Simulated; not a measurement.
# From PBEsol to G0W0: Ge3H (hydrogen-terminated (111) film, 6 layers), part 2 of 2

How far does one-shot GW move the PBEsol gap of Ge3H (hydrogen-terminated (111) film, 6 layers)?

PBEsol, then G0W0 on it, plane waves, PAW. Known limits of the many-body steps: finite bands, screening cutoff and k mesh; no spin-orbit coupling in G0W0.

So far. Step 3 (Bands along the symmetry lines): Over mesh and path the gap is 0.478 eV, direct, at k = Γ. The program's warnings for this run: xc potential rough in thin density.

In doubt: masses and optical values from hybrid runs of this build are listed as unsure (in some of the runs), which bears on the screening that GW takes from such a start.

### 4. G0W0 on the 6×6×1 mesh

G0W0 replaces the xc potential by a self-energy built once from the orbitals of the start. Levels are corrected in the window of bands that the input names, at points of the mesh.

This step: G0W0 on PBEsol, plane waves, PAW; PAW set soft_1.

File input.yaml:

```yaml
crystal:
  lattice:
    - [4.000810168, 0.0, 0.0]
    - [-2.000405084, 3.4648032412, 0.0]
    - [0.0, 0.0, 43.9]
  atoms:
    - { symbol: Ge, position: [0.3333333333, 0.6666666667, 0.4172375735] }
    - { symbol: Ge, position: [0.0, 0.0, 0.4350418714] }
    - { symbol: Ge, position: [0.0, 0.0, 0.4906877704] }
    - { symbol: Ge, position: [0.6666666667, 0.3333333333, 0.5093122296] }
    - { symbol: Ge, position: [0.6666666667, 0.3333333333, 0.5649581286] }
    - { symbol: Ge, position: [0.3333333333, 0.6666666667, 0.5827624265] }
    - { symbol: H, position: [0.3333333333, 0.6666666667, 0.3818705692] }
    - { symbol: H, position: [0.3333333333, 0.6666666667, 0.6181294308] }
  periodic: [true, true, false]
kpoints:
  mp_grid: { grid: [6, 6, 1] }
hamiltonian:
  xc: pbesol
  pseudopotentials: { kind: paw, paw: { folder: soft_1 }, xc_functional: pbe }
scf:
  occupations: { method: fixed }
  convergence: { dr2_threshold: 1.0e-10 }
gw:
  n_empty_bands: 897
  ecut_chi: 75.0
  qp_bands: [v2, c2]
  qp_kpoints: band_edges
  screening: { model: contour_deformation }
```

The run is started by

```console
dft run input.yaml --threads 3 --pin off --max-ram 92160MiB --backend cuda --events-out ev --progress --plain --runs-dir out --devices 1 --max-vram 13GiB
```

Numbers of over 12 decimals in the logs are rounded to 6 here.

Output:

```text
GPUs: using 1 of 1 available (devices: 1).
[...]
GPU FFT provider: cuFFT
GPU libraries: cuBLAS 13.8.2, cuFFT 12.4.0, cuSOLVER 12.3.4
Crystal: 8 atoms, lattice volume = 608.543 Å³
Basis set: ecut = 420 eV, 11979 PW (Γ)
Bands: 52, of which v1, the nominal top of the filled ones, is band 43 counted from 1 (42 counted from 0)
Symmetry: 12 space group operations
[...]
k-points: 7 of 36
[...]
GPU buffer pool allocated for 218700 grid points (all kernels)
[...]
SCF iter  11: F=-25551.676239 eV  HF=-25551.676239 eV  |F-HF|=3.75e-10  |Δ(HF+E_count)|=  2.33e-10  Δρ=9.08e-8  dr2=3.29e-11  ethr=1.00e-12  ⟨swp⟩=19.6  Hψ=1991  notcnv=0
SCF 1 converged in 11 iterations: F = -25551.676239 eV  dr2 = 3.29e-11
[...]
the band table was solved once the SCF had ended and its energy, with any forces and stress, was formed, with the checks that follow a solve (1798 applications of the Hamiltonian). They found nothing against the state; the energy, forces and stress were not computed again (output.eigenvalues in the input reference)
[...]
G₀W₀ screening: q 1/7
[... further progress lines ...]
SCF converged after 11 iterations
Free energy (F): -25551.676239 eV
[...]
Internal energy: -25551.676239 eV  (E = F + TS)
E sigma→0 (E₀):  -25551.676239 eV
Fermi energy:    -4.400045 eV
[...]
--- Band table (eV; the first three rows and the last of 7) ---
  k-point 0: bands = [... 39 lower, -4.9651, -4.9651, -4.4000, -4.4000, -3.9218, -3.5612, -3.5204, -1.4737 (-1.4737°), ... 5 higher]
  k-point 1: bands = [... 39 lower, -5.9978, -5.5896, -5.4891, -4.8575, -2.6154, -2.5111, -2.3986, -1.5100 (-1.5100°), ... 5 higher]
  k-point 2: bands = [... 39 lower, -6.7628, -6.2273, -6.0904, -5.5645, -3.2089, -3.0230, -2.7036, -1.8394, ... 5 higher]
  k-point 6: bands = [... 39 lower, -8.1005, -7.5096, -6.7624, -6.7624, -1.9699, -1.9699, -1.7982, 0.0301, ... 5 higher]
  ° read free of the cell's end (the report's vacuum.weakly_bound_levels)
--- G₀W₀: contour deformation, 7 samples at zero and on the imaginary axis and 2 off it, 36 q-points, 897 empty bands' worth ---
  eigenvalues of the whole cell's RPA ε∞ on this k-mesh (on a slab, of 1 + 4πα/V) = 1.2211, 9.6217, 9.6217; static W/v taken at q = 0 is 0.288928
  gw.qp_kpoints: band_edges: 5 of 7 stored k-points solved, in 1 pass; an edge of the gap read off the rows below is read off those points alone
    valence top: of the k-points left out ik 4 came nearest to being solved in a further pass, in band 43 (counted from 1, as in the quasiparticle table): it holds the edge there only if its correction is more favourable than any solved in that band by at least 1.223 eV; those differ by 0.101 eV
    conduction bottom: of the k-points left out ik 5 came nearest to being solved in a further pass, in band 44 (counted from 1, as in the quasiparticle table): it holds the edge there only if its correction is more favourable than any solved in that band by at least 1.373 eV; those differ by 0.192 eV
    ik  band        ε_KS         Σx   Σc(E_QP)       V_xc       Z   E_QP_lin       E_QP  E_QP is
     0    42     -4.4000   -15.3045     0.7304   -14.3120  0.7180    -4.6676    -4.6622  root
     0    43     -4.4000   -15.3045     0.7304   -14.3120  0.7180    -4.6676    -4.6622  root
     0    44     -3.9218   -10.2300    -3.3530   -13.9961  0.7235    -3.4890    -3.5087  root
     0    45     -3.5612   -10.2419    -3.3827   -14.0524  0.7157    -3.1113    -3.1334  root
     1    42     -5.4891   -15.0877     1.1427   -13.6228  0.7043    -5.8198    -5.8114  root
     1    43     -4.8575   -15.1676     0.8743   -14.0140  0.7149    -5.1431    -5.1368  root
     1    44     -2.6154    -9.3966    -3.6225   -13.4359  0.7192    -2.1780    -2.1985  root
     1    45     -2.5111    -8.8462    -3.6902   -12.8437  0.7175    -2.1952    -2.2039  root
     2    42     -6.0904   -14.9903     1.4361   -13.1891  0.7049    -6.4689    -6.4555  root
     2    43     -5.5645   -15.1207     1.1871   -13.6203  0.7087    -5.8866    -5.8779  root
     2    44     -3.2089    -7.7050    -3.5312   -11.4609  0.7247    -2.9802    -2.9842  root
     2    45     -3.0230    -9.2263    -3.5006   -13.0778  0.7212    -2.6605    -2.6721  root
     3    42     -6.3893   -15.0787     1.6107   -13.0799  0.6998    -6.7928    -6.7774  root
     3    43     -5.8474   -15.1302     1.3185   -13.4851  0.7061    -6.1835    -6.1739  root
     3    44     -3.3494    -7.9322    -3.5268   -11.7052  0.7244    -3.0986    -3.1033  root
     3    45     -3.1844    -9.0572    -3.5153   -12.8912  0.7226    -2.8566    -2.8658  root
     6    42     -6.7624   -14.7569     1.6527   -12.7415  0.6970    -7.1387    -7.1251  root
     6    43     -6.7624   -14.7569     1.6527   -12.7415  0.6970    -7.1387    -7.1251  root
     6    44     -1.9699    -7.4466    -3.8938   -11.6308  0.7202    -1.6720    -1.6795  root
     6    45     -1.9699    -7.4466    -3.8938   -11.6308  0.7202    -1.6720    -1.6795  root
```

Elapsed: 69 s, on 1 × NVIDIA H100 80GB HBM3 (shared by 6 runs) with 3 threads of AMD EPYC 7R13 (Zen 3), shared host; peak memory 3.6 GiB; 1.7 min of CPU time.

This step gave:

- bands summed: 940
- plane waves in the screening matrix: 871
- q-points in the mesh: 36
- G0W0 gap over the corrected points: 1.154 eV
- k of the valence top: 0, 0, 0
- k of the conduction bottom: 0, 0, 0
- starting gap on the mesh: 0.4783 eV
- Z at the valence top: 0.7180
- Z at the conduction bottom: 0.7235
- least direct G0W0 gap over the corrected points: 1.154 eV

Over 5 of 7 irreducible mesh points the G0W0 gap is 1.154 eV, direct, at k = Γ. The PBEsol gap of this run on the mesh is 0.478 eV. The two states that bound the G0W0 gap lie that far apart at the start, so the correction of the gap is 1.154 − 0.478 = +0.676 eV.

Labels follow the order of the start: v1 is the top filled band, c1 the lowest empty one; levels that stay degenerate share a row, the window can cut a multiplet, doubted levels are not marked in this list, bands outside the window were not corrected, and the list may be a part of the corrected levels. Levels before and after the correction, in eV, zero at the valence-band top of each column:

```
           conduction bottom  valence top
Kohn-Sham               0.48         0.00
     G0W0               1.15         0.00
```

```
             level  occupation  energy (eV)
Kohn-Sham  Γ v2-v1           2        0.000
Kohn-Sham     Γ c1           0        0.478
Kohn-Sham     Γ c2           0        0.839
     G0W0  Γ v2-v1           2        0.000
     G0W0     Γ c1           0        1.154
     G0W0     Γ c2           0        1.529
```

The parts of the quasiparticle energy for the two states that bound the G0W0 gap, in eV on the run's own scale (QP = start + Σx + Σc − Vxc, with Σc at the quasiparticle energy):

```
             edge  k  band   start       Σx      Σc      Vxc      Z      QP
      valence top  Γ    42  −4.400  −15.305   0.730  −14.312  0.718  −4.662
conduction bottom  Γ    44  −3.922  −10.230  −3.353  −13.996  0.724  −3.509
```

### 5. Spin-orbit coupling in PBEsol

This run has two-component orbitals with spin-orbit coupling.

This step: DFT, PBEsol with spin-orbit coupling, plane waves, PAW; PAW set soft_1.

input.yaml, as its differences from that of step 4:

```diff
@@ -17,13 +17,17 @@
   mp_grid: { grid: [6, 6, 1] }
+  band_path:
+    path: [[0.0, 0.0, 0.0], [0.5, 0.0, 0.0], [0.3333333333, 0.3333333333, 0.0]]
+    npoints: 1
 hamiltonian:
   xc: pbesol
-  pseudopotentials: { kind: paw, paw: { folder: soft_1 }, xc_functional: pbe }
+  pseudopotentials: { kind: paw_fr, paw: { folder: soft_1 }, xc_functional: pbe }
 scf:
-  occupations: { method: fixed }
-  convergence: { dr2_threshold: 1.0e-10 }
-gw:
-  n_empty_bands: 897
-  ecut_chi: 75.0
-  qp_bands: [v2, c2]
-  qp_kpoints: band_edges
-  screening: { model: contour_deformation }
+  occupations: { method: fermi_dirac, width: 0.02 }
+  n_extra_bands: 12
+magnetization:
+  noncollinear: true
+  spin_orbit: true
+output:
+  eigenvalues: true
+  forces: true
+  stress: true
```

Output:

```text
[...]
GPUs: using 1 of 1 available (devices: 1).
[...]
non-collinear run that drives no moment, with spin-orbit: no starting moment large enough to seed its density (crystal.atoms[].spin), no starting occupations that ask for one, no magnetisation constraint and no magnetic field, so the semilocal B_xc is pinned to zero
[...]
GPU FFT provider: cuFFT
GPU libraries: cuBLAS 13.8.2, cuFFT 12.4.0, cuSOLVER 12.3.4
Crystal: 8 atoms, lattice volume = 608.543 Å³
Basis set: ecut = 420 eV, 11979 PW (Γ), exchange–correlation on 54×54×600 points (8 copies of the dense FFT grid, shifted against one another)
Bands: 98, of which v1, the nominal top of the filled ones, is band 86 counted from 1 (85 counted from 0)
Symmetry: 12 space group operations + 12 with time reversal
[...]
k-points: 7 of 36
Projection manifold: j_resolved (fully-relativistic pseudo-atomic orbitals)
[...]
GPU buffer pool allocated for 218700 grid points (all kernels)
[...]
SCF iter   1: F=—  HF=-25552.893867 eV  |F-HF|=—  |Δ(HF+E_count)|=         —  Δρ=2.26e-2  dr2=2.61e0  dr2_m=0.00e0 (ungated)  ethr=3.06e-3  |M|=0.00e0 ∫|m|=0.00e0 μB  |m|>n=0.0e0 m-floor=0.0e0 τ_xc=0.0e0  β_m=0.30  ⟨swp⟩=1.4  Hψ=2261  notcnv=0
[...]
spin=Noncollinear: Resta preconditioning applied to the charge; magnetization (m_x, m_y, m_z) channels mix plain (no charge-response kernel on spin).
[...]
site 5: m = (+0.0000, +0.0000, +0.0000) μB, |m| = 0.0000 μB  (R = 0.64 Å)
  site 6: m = (+0.0000, +0.0000, +0.0000) μB, |m| = 0.0000 μB  (R = 0.64 Å)
  site 7: m = (+0.0000, +0.0000, +0.0000) μB, |m| = 0.0000 μB  (R = 0.64 Å)
Free energy (F): -25552.241041 eV
[...]
Internal energy: -25552.241039 eV  (E = F + TS)
E sigma→0 (E₀):  -25552.241040 eV
Entropy (-TS):   -0.000002 eV (-0.000 meV/atom)
Fermi energy:    -4.111280 eV
[...]
--- Forces (eV/Å), atoms counted from 1 ---
  atom   1  Ge    -0.00000000     0.00000000     0.00148333
  atom   2  Ge    -0.00000000    -0.00000000     0.00738842
  atom   3  Ge     0.00000000     0.00000000    -0.00588593
  atom   4  Ge     0.00000000    -0.00000000     0.00588593
  atom   5  Ge     0.00000000     0.00000000    -0.00738842
  atom   6  Ge     0.00000000    -0.00000000    -0.00148333
  atom   7  H      0.00000000    -0.00000000    -0.00222575
  atom   8  H      0.00000000     0.00000000     0.00222575
  max |Σ_I F_I| component: 1.85e-17 eV/Å
--- 2D stress c σ (N/m, compression-positive) ---
        0.348515       0.000000       0.000000
        0.000000       0.348515       0.000000
        0.000000       0.000000       0.000000
  P = ½ c Tr σ = 0.3485 N/m
--- Band table (eV; the first three rows and the last of 7) ---
  k-point 0: bands = [... 82 lower, -4.4906, -4.4906, -4.3024, -4.3024, -3.9201, -3.9201, -3.5604, -3.5604, ... 8 higher]
  k-point 1: bands = [... 82 lower, -5.4831, -5.4831, -4.8521, -4.8521, -2.6159, -2.6159, -2.5109, -2.5109, ... 8 higher]
  k-point 2: bands = [... 82 lower, -6.0967, -6.0967, -5.5557, -5.5557, -3.2076, -3.2076, -3.0219, -3.0219, ... 8 higher]
  k-point 6: bands = [... 82 lower, -6.7641, -6.7641, -6.7601, -6.7601, -1.9748, -1.9748, -1.9652, -1.9652, ... 8 higher]
  ° read free of the cell's end (the report's vacuum.weakly_bound_levels)
[key lines of the parts left out:]
SCF converged after 8 iterations
Magnetization: |M| = 0.0000 μB,  M = (+0.0000, +0.0000, +0.0000) μB
```

Run time: 15 s. Hardware: 1 × NVIDIA H100 80GB HBM3 (shared by 6 runs) with 3 threads; peak memory 1.2 GiB.

Numbers from this step:

```
gap                             : 0.3823 eV
valence top at                  : Γ
conduction bottom at            : Γ
least direct gap                : 0.3823 eV
cell height                     : 43.90 Å
thickness between outer atoms   : 10.37 Å
ionisation potential (top face) : 4.302 eV
electron affinity (top face)    : 3.920 eV
```

Over mesh and listed points the gap is 0.382 eV, direct, at k = Γ. PBEsol+SOC against PBEsol: 0.382 − 0.478 = −0.096 eV, with the same mesh, set of files (read in its fully relativistic form for the spin-orbit run) and cutoff, and both edges at the same k points. The spin-orbit run sees mesh and listed points alone, so its gap is an upper bound: the coupling can move an edge off these points, and the change over the zone, its sign included where it is small, is not known.

### 6. The runs together

Each gap is the least one over the points named; times are wall times on shared hosts, not benchmarks. A G0W0 time includes the run's own self-consistent start. Runs with listed points see these and the mesh alone, so an edge that moves elsewhere is missed. Rows marked * are further runs, not shown as steps, whose inputs differ from the G0W0 step on the same start in the columns given; solver thresholds can differ too.

```csv
level,mesh,"files, cutoff","bands summed, screening",points,gap (eV),valence top,conduction bottom,least direct gap (eV),time
PBEsol,6×6×1,"soft_1 PAW, 420 eV",-,mesh and path,0.478,Γ,Γ,0.478,14 s
PBEsol+SOC,6×6×1,"soft_1 PAW, 420 eV",-,mesh and listed points,0.382,Γ,Γ,0.382,15 s
G0W0@PBEsol*,6×6×1,"soft_1 PAW, 420 eV","405, 41 eV",5 of 7 irreducible mesh points,1.069,Γ,Γ,1.069,41 s
G0W0@PBEsol,6×6×1,"soft_1 PAW, 420 eV","940, 75 eV",5 of 7 irreducible mesh points,1.154,Γ,Γ,1.154,69 s
```

### 7. Outcome

```
PBEsol gap over mesh and path                       : 0.478 eV, direct, at k = Γ
G0W0@PBEsol gap over 5 of 7 irreducible mesh points : 1.154 eV, direct, at k = Γ
PBEsol+SOC gap over mesh and listed points          : 0.382 eV
GW settings                                         : 6×6×1 mesh, 897 empty bands, screening to 75 eV, PAW set soft_1 files
known limits                                        : finite bands, screening cutoff and k mesh; no spin-orbit coupling in G0W0
```

What this shows: Over 5 of 7 irreducible mesh points the G0W0 gap is 1.154 eV, direct, at k = Γ. The PBEsol gap of this run on the mesh is 0.478 eV. The two states that bound the G0W0 gap lie that far apart at the start, so the correction of the gap is 1.154 − 0.478 = +0.676 eV. The valence state moves by −4.662 − (−4.400) = −0.262 eV and the conduction state by −3.509 − (−3.922) = +0.413 eV, on the run's own scale; with 405 bands the edge states move by +0.071 and +0.662 eV, so the split between the edges depends on the bands and cutoff. Both edges that PBEsol shows over mesh and path lie at k points where levels were corrected. Levels at other points were not corrected, so a lower G0W0 gap elsewhere in the zone is not ruled out. From 405 bands and 41 eV to 940 bands and 75 eV the gap moves by 1.154 − 1.069 = +0.085 eV; bands and screening cutoff rise together, so their parts are not told apart. Two runs can't test a law of convergence, so the limit is not known. G0W0 on other starts in this series, not shown as steps and not all at these settings: 1.616 eV on HSE06 (6×6×1, soft_1 PAW, 460 bands, 45 eV). PBEsol+SOC against PBEsol: 0.382 − 0.478 = −0.096 eV, with the same mesh, set of files (read in its fully relativistic form for the spin-orbit run) and cutoff, and both edges at the same k points. The spin-orbit run sees mesh and listed points alone, so its gap is an upper bound: the coupling can move an edge off these points, and the change over the zone, its sign included where it is small, is not known. What spin-orbit coupling does to the G0W0 levels was not computed, so no sum with the G0W0 gap is formed. The G0W0 runs are scalar-relativistic. No pair of G0W0 runs that differ in the mesh alone is shown (6×6×1 is a supercell whose nearest images lie 24 Å apart), so the error from the mesh is not known here. G0W0 is shown with one set of atomic data (soft_1 PAW), so the error from the files is not known here.

[Paths, hosts, dates, memory and timing lines, banners, echoed tables and standing remarks are left out of the program output.]

[Logs are printed without paths, hosts, clocks, repeated set-up lines and the standing remarks that a program may print on its own settings, such as how far it seeks lower states.]

[Runs of the session that timed out or met a known fault of the program may be left out.]

[Cells called generated may have been cut or substituted from an entry of the Crystallography Open Database or the Materials Project.]

[Hosts, paths, dates, database ids (printed as entryN), source tags and the programs' standing remarks are cut or masked in the printed files.]
